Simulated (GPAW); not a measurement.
**ZrS2 (2H monolayer): G0W0 on several meshes in GPAW**

Aim: the GW shift of ZrS2 (2H monolayer) against the k mesh.

Method: LDA and many-body steps on it, plane waves, in GPAW 26.7.0.

Report form: the programs' logs are mostly left out.

**1. The structure**

The cell holds 3 atoms: 1 Zr and 2 S. Its edges and angles: a = 3.487 Å, b = 3.487 Å, c = 14.600 Å, α = 90.0°, β = 90.0°, γ = 120.0°. Vacuum lies along c.

Structure file:

```cif
data_structure
_symmetry_space_group_name_H-M 'P 1'
_symmetry_Int_Tables_number 1
_cell_length_a 3.4868
_cell_length_b 3.4868
_cell_length_c 14.6000
_cell_angle_alpha 90.000
_cell_angle_beta 90.000
_cell_angle_gamma 120.000
_cell_volume 153.72
loop_
_atom_site_label
_atom_site_type_symbol
_atom_site_fract_x
_atom_site_fract_y
_atom_site_fract_z
_atom_site_occupancy
Zr1 Zr 0.33333 0.66667 0.50000 1
S2 S 0.66667 0.33333 0.60686 1
S3 S 0.66667 0.33333 0.39314 1
```

The structure was relaxed with LDA. The runs that relaxed it are not among those shown.

**2. Empty states on the mesh, 12×12×1 mesh, 259 bands**

This step: GPAW 26.7.0; DFT, LDA, plane waves, PAW.

The sums over transitions need many empty states on a uniform mesh; this step solves for them.

Input file run.py:

```python
import json
import numpy as np
from gpaw.mpi import world
from gpaw import GPAW

calc = GPAW('gs.gpw').fixed_density(kpts={'size': (12, 12, 1), 'gamma': True},
    parallel={'domain': 1, 'band': 1},
    txt='nscf.txt')
calc.diagonalize_full_hamiltonian(nbands=259)
calc.write('full.gpw', mode='all')
res = {}
kpts = calc.get_ibz_k_points()
res['kpts'] = kpts
res['eigenvalues'] = [calc.get_eigenvalues(kpt=k) for k in range(len(kpts))]
res['n_electrons'] = calc.get_number_of_electrons()

if world.rank == 0:
    with open('result.json', 'w') as f:
        json.dump(res, f, default=lambda x: x.tolist())
```

The run is started by

```
mpirun -n 8 gpaw python run.py
```

Wall time 2 min (8 MPI ranks of Arm Neoverse V1, shared host); peak memory 8.2 GiB.

Numbers from this step:

* gap: 0.9006 eV
* k of the valence top: 0.1667, -0.0833, 0
* k of the conduction bottom: 0.4167, 0, 0
* least direct gap: 1.106 eV
* k points computed: 19
* lowest point of the top converged band, above the valence top: 76.4554 eV

On this mesh the gap is 0.901 eV.

**3. 12×12×1**

Now the one-shot GW correction: screening in the RPA, then the self-energy of the levels asked for.

This step: G0W0 on LDA, plane waves, PAW.

Input file run.py:

```python
import json
import numpy as np
from gpaw.mpi import world
from gpaw.response.g0w0 import G0W0

gw = G0W0('full.gpw',
    filename='gw',
    kpts=[0, 2, 6, 12],
    bands=(10, 14),
    ecut=48,
    nbands=116,
    truncation='2D',
    integrate_gamma='sphere',
    q0_correction=True,
    frequencies={'type': 'nonlinear', 'domega0': 0.15, 'omega2': 15.0},
    eta=0.1,
    nblocksmax=True)
gw.calculate()
res = {mode: {k: v for k, v in r.items() if k != 'sigma_eskwn'}
       for mode, r in gw.all_results.items()}

if world.rank == 0:
    with open('result.json', 'w') as f:
        json.dump(res, f, default=lambda x: x.tolist())
```

The run is started by

```
mpirun -n 8 gpaw python run.py
```

Wall time 4.3 min (8 MPI ranks); peak memory 3.9 GiB; 35 min of CPU time.

Numbers from this step:

```yaml
g0w0_gap_on_the_mesh: 2.334 eV
least_direct_g0w0_gap_on_the_computed_points: 2.676 eV
z_at_the_valence_top: 0.7159
z_at_the_conduction_bottom: 0.7442
starting_gap_on_the_mesh: 0.9006 eV
k_of_the_valence_top: 0.3333, -0.1667, 0
k_of_the_conduction_bottom: 0.4167, 0, 0
```

The gap on the mesh goes from 0.90 eV to 2.33 eV, a correction of +1.43 eV.

**4. Empty states on the mesh, 6×6×1 mesh, 126 bands**

This step: DFT, LDA, plane waves, PAW.

Input file run.py:

```python
import json
import numpy as np
from gpaw.mpi import world
from gpaw import GPAW

calc = GPAW('gs.gpw').fixed_density(kpts={'size': (6, 6, 1), 'gamma': True},
    nbands=147,
    convergence={'bands': 126},
    txt='nscf.txt')
calc.write('full.gpw', mode='all')
res = {}
kpts = calc.get_ibz_k_points()
res['kpts'] = kpts
res['eigenvalues'] = [calc.get_eigenvalues(kpt=k) for k in range(len(kpts))]
res['n_electrons'] = calc.get_number_of_electrons()

if world.rank == 0:
    with open('result.json', 'w') as f:
        json.dump(res, f, default=lambda x: x.tolist())
```

The run is started by

```
mpirun -n 8 gpaw python run.py
```

The job ended after 20 s (8 MPI ranks; peak memory 1.4 GiB; 2.5 min of CPU time).

This step gave:

```yaml
gap: 0.9196 eV
k_of_the_valence_top: 0.3333, -0.1667, 0
k_of_the_conduction_bottom: 0.3333, 0, 0
least_direct_gap: 1.106 eV
k_points_computed: 7
lowest_point_of_the_top_converged_band_above_the_valence_top: 46.12 eV
```

On this mesh the gap is 0.920 eV.

**5. 6×6×1**

This step: G0W0 on LDA, plane waves, PAW.

Input file run.py:

```python
import json
import numpy as np
from gpaw.mpi import world
from gpaw.response.g0w0 import G0W0

gw = G0W0('full.gpw',
    filename='gw',
    kpts=[0, 2, 3],
    bands=(10, 14),
    ecut=48,
    nbands=116,
    truncation='2D',
    integrate_gamma='sphere',
    q0_correction=True,
    frequencies={'type': 'nonlinear', 'domega0': 0.15, 'omega2': 15.0},
    eta=0.1,
    nblocksmax=True)
gw.calculate()
res = {mode: {k: v for k, v in r.items() if k != 'sigma_eskwn'}
       for mode, r in gw.all_results.items()}

if world.rank == 0:
    with open('result.json', 'w') as f:
        json.dump(res, f, default=lambda x: x.tolist())
```

The run is started by

```
mpirun -n 8 gpaw python run.py
```

Run time: 33 s. Hardware: 8 MPI ranks; peak memory 2.5 GiB.

Numbers from this step:

```yaml
g0w0_gap_on_the_points_computed: 2.522 eV
least_direct_g0w0_gap_on_the_computed_points: 2.773 eV
z_at_the_valence_top: 0.7207
z_at_the_conduction_bottom: 0.7458
starting_gap_on_the_mesh: 0.9196 eV
k_of_the_valence_top: 0.3333, -0.1667, 0
k_of_the_conduction_bottom: 0.3333, 0, 0
```

Against G0W0 in GPAW (12×12×1 mesh, 116 bands, screening to 48 eV, full frequency, Hilbert transform), the gap moves by +0.189 eV.

**6. Side by side**

Times are wall times on 8 MPI ranks of Arm Neoverse V1, shared host, good to a factor of about two.

| run | mesh | bands | screening cutoff (eV) | DFT gap (eV) | gap on the mesh (eV) | direct (eV) | time |
| --- | --- | --- | --- | --- | --- | --- | --- |
| 12×12×1 | 12×12×1 | 116 | 48 | 0.901 | 2.334 | 2.676 | 4.3 min |
| 6×6×1 | 6×6×1 | 116 | 48 | 0.920 | 2.522 | 2.773 | 33 s |

**7. Results**

- 12×12×1: 2.334 eV
- 6×6×1: 2.522 eV
- known limits: not at the basis limit; no spin-orbit coupling

In words: 6×6×1: +0.189 eV against 12×12×1, +0.019 eV of it in the start. Bands and cutoff are finite, so the gap is not at the basis limit. The miss can reach some tenths of an eV and take either sign; the mesh is an error of its own. These stock PAW sets were not made for GW. A denser mesh or path gives a starting gap of 0.83 eV: the GW mesh misses a band edge, so its gaps are not the fundamental one. The many-body steps are scalar-relativistic: spin-orbit coupling is not in them.

[Paths, hosts, dates, memory and timing lines, banners, echoed tables and standing remarks are left out of the program output.]

[Logs are printed without paths, hosts, clocks, repeated set-up lines and the standing remarks that a program may print on its own settings, such as how far it seeks lower states.]

[Runs of the session that timed out or met a known fault of the program may be left out.]

[Hosts, paths, dates, database ids (printed as entryN), source tags and the programs' standing remarks are cut or masked in the printed files.]
